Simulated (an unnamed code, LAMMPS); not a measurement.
# Aqueous Zn2+ and SO4 2-, 3.4 mol of salt per kg of water at 330 K (165 atoms): a single point, part 2 of 2

What does DFT give for aqueous Zn2+ and SO4 2-, 3.4 mol of salt per kg of water at 330 K (165 atoms) as built?

unnamed code; Kohn-Sham DFT, LDA, PAW (set soft_2), plane waves.

The cell: 61 O, 3 S, 98 H and 3 Zn. The network of contacts between molecules at the start is that of the classical potential that made the cell. The functional has no dispersion term. The density was typed from a rule of thumb and may lie off the real one at this temperature. Sampling is at Γ alone, for a cell whose shortest periodic width is 11 Å.

So far: Starting point; How the cell was made; Plane-wave single point.

## 4. Structure statistics

These statistics describe the geometry on which the runs were made.

Density 1.55 g/cm³, 8.853 Å³ an atom.

g(r), total and by pair (bins of 0.2 Å):

```
r (Å)  total   H-H   H-O   H-S  H-Zn   O-O    O-S
 0.90   2.33  0.00  5.30  0.00  0.00  0.00   0.00
 1.10   1.87  0.00  4.25  0.00  0.00  0.00   0.00
 1.30   0.00  0.00  0.00  0.00  0.00  0.00   0.00
 1.50   0.49  0.00  0.56  0.00  0.00  0.00  18.25
 1.70   1.35  2.25  1.20  0.00  0.00  0.00   0.00
 1.90   0.55  0.47  0.54  0.00  0.00  0.00   0.00
 2.10   0.43  0.74  0.31  0.00  0.00  0.00   0.00
 2.30   0.65  1.12  0.25  0.70  0.00  0.97   0.00
 2.50   0.72  1.06  0.22  2.21  3.10  1.01   0.00
 2.70   1.20  0.91  0.66  4.36  5.49  2.76   0.00
 2.90   1.04  0.76  1.27  0.96  0.49  1.31   0.00
 3.10   1.14  1.06  1.42  0.61  0.00  0.88   0.00
 3.30   1.09  1.08  1.43  0.00  0.00  0.48   1.44
 3.50   1.14  0.94  1.39  0.64  0.00  1.00   3.11
 3.70   1.17  1.07  1.27  1.00  0.29  1.14   3.28
 3.90   1.09  1.29  0.92  1.16  0.79  1.25   0.84
 4.10   1.00  1.10  0.87  1.55  0.71  1.00   0.59
 4.30   0.88  0.86  0.84  1.50  1.06  0.92   0.17
 4.50   0.97  0.97  1.00  0.89  1.17  0.91   0.62
 4.70   0.96  0.97  0.88  0.72  2.35  1.03   0.87
 4.90   0.90  0.94  0.87  0.74  1.33  0.91   0.66
 5.10   1.01  0.98  1.05  0.84  1.06  0.96   0.96
 5.30   1.00  1.04  1.00  0.98  1.06  0.89   0.79
 5.50   0.94  0.89  1.00  0.72  1.18  0.88   0.75
```

Bonds by pair of elements; cutoffs follow the first minimum of g(r), held within bounds set by covalent radii, and pairs that aren't listed don't count as bonded:

```
pair A-B  cutoff (Å)  bonds  mean length (Å)  spread (Å)  shortest (Å)  B about A  A about B
     H-O        1.21     98                1           0             1          1       1.61
     O-S        1.88     12             1.44       0.016          1.41      0.197          4
    O-Zn        2.43     18             1.93       0.087          1.72      0.295          6
```

How many atoms have how many bonded neighbours:

```
element  mean   1   2   3  4  6
      H     1  98   0   0  0  0
      O  2.10  10  35  16  0  0
      S     4   0   0   0  3  0
     Zn     6   0   0   0  0  3
```

Bond angles (no mean is given where the spread exceeds 20°):

```
 angle  count  mean (°)  spread (°)
 H-O-H     49       110           0
O-Zn-O     45         -           -
H-O-Zn     32       124         9.1
 O-S-O     18       110         2.7
S-O-Zn      2       161           4
```

Hydrogen bonds between water molecules (O–O under 3.5 Å, H–O···O angle under 30°):

```
hydrogen bonds to other water  molecules
                            0          1
                            1         12
                            2         17
                            3         10
                            4          9
```

First shells of the ions:

```
ion  count                 shell  mean number
 Zn      3  water O within 2.8 A         5.33
```

Bond length by coordination (bonds to H left out):

```
element  coordination  atoms  mean bond length (Å)
      O             1     10                  1.44
      O             2      2                  1.59
      O             3     16                  1.96
```

Counting bonds as in the table, all H atoms have 1, 57 % of O atoms have 2, all S atoms have 4 and all Zn atoms have 6 bonded neighbours. The 49 water molecules hold 2.29 hydrogen bonds each to other water on average, with a mean O–O distance of 2.85 Å. Ion shells in this frame: Zn 5.3 (water O within 2.8 Å).

A closer look about O14, which bears the longest force: 15 atoms, nearest first, numbered in the order of the input, with positions taken from that point.

```
 atom      x      y      z  distance (Å)  bonds  Löwdin charge (e)     Fx     Fy  Fz (eV/Å)
  O14   0.00   0.00   0.00          0.00      2              -0.85   4.11   1.82      -2.35
  S12   0.80   1.04  -0.64          1.46      4               2.56  -1.53  -2.14       2.33
Zn163  -1.28  -0.94   0.65          1.72      6               1.56  -2.16  -3.07       1.69
  O11   0.38   2.25   0.01          2.28      1              -0.74  -0.02   2.85       1.40
  O15   2.21   0.79  -0.43          2.38      1              -0.74   1.81  -0.84       0.39
  O13   0.59   1.18  -2.04          2.43      1              -0.73  -0.86  -0.07      -3.11
 O100  -2.09  -1.00  -1.06          2.55      3              -0.76  -1.19  -0.36      -1.58
 O115  -0.49  -0.99   2.41          2.64      3              -0.76   0.77   0.07       0.66
 H117   0.51  -0.98   2.44          2.68      1               0.37  -0.99  -0.11       0.34
  H41   0.69  -2.59   0.01          2.68      1               0.38  -0.80  -0.27      -0.04
  O40  -0.24  -2.66   0.38          2.69      3              -0.75   1.22  -0.55      -0.56
  H21   1.98  -1.35  -1.40          2.77      1               0.39  -0.06  -1.08      -0.48
  O79  -2.46   0.36   1.29          2.80      3              -0.72  -1.21   2.16       1.16
 H102  -2.20  -0.30  -1.76          2.83      1               0.38   0.24  -0.17      -0.07
  H93   0.63   2.25   1.70          2.89      1               0.37   0.00   0.05       0.60
```

The column of bonds counts only the pairs H-O within 1.21 Å, O-S within 1.88 Å, O-Zn within 2.43 Å; other neighbours, such as metal atoms beside each other in a compound, aren't counted, and periodic images can show an atom twice.

## 5. Summary of results

```
free energy per atom                             : -289.4572 eV/atom
pressure                                         : 1.633 GPa
r.m.s. force component                           : 0.8062 eV/Å
gap (highest filled to lowest empty level) : 3.53 eV
wall time of the 1 DFT run                       : 14 s
```

Between filled and empty levels lie 3.53 eV (at Γ alone); a local or semilocal functional tends to put such gaps too low. In a disordered cell it changes from sample to sample and from frame to frame. Counting bonds as in the table, all H atoms have 1, 57 % of O atoms have 2, all S atoms have 4 and all Zn atoms have 6 bonded neighbours. The 49 water molecules hold 2.29 hydrogen bonds each to other water on average, with a mean O–O distance of 2.85 Å.

What to keep in mind: The force components of 0.81 eV/Å r.m.s. hold both thermal displacement and the mismatch between the potential that made the cell and DFT, above all in bond lengths inside molecules. The pressure of 1.6 GPa is that of one thermal frame, in which the classical model's bond lengths enter as well as the volume, without the kinetic term and with the strain of bonds inside molecules.

Wall times in the study that this comes from, which may hold more runs than are used here (Zn3H98S3O61, 165 atoms), on shared hosts:

| program | run | level | k-mesh | cutoff | hardware | wall time |
| --- | --- | --- | --- | --- | --- | --- |
| unnamed code | SCF and DOS | LDA | 1×1×1 | 420 eV | 8 threads of Arm Neoverse V2 | 14 s |

[Logs are printed without paths, hosts, clocks, repeated set-up lines and the standing remarks that a program may print on its own settings, such as how far it seeks lower states.]

[Hosts, paths, dates, database ids (printed as entryN), source tags and the programs' standing remarks are cut or masked in the printed files.]
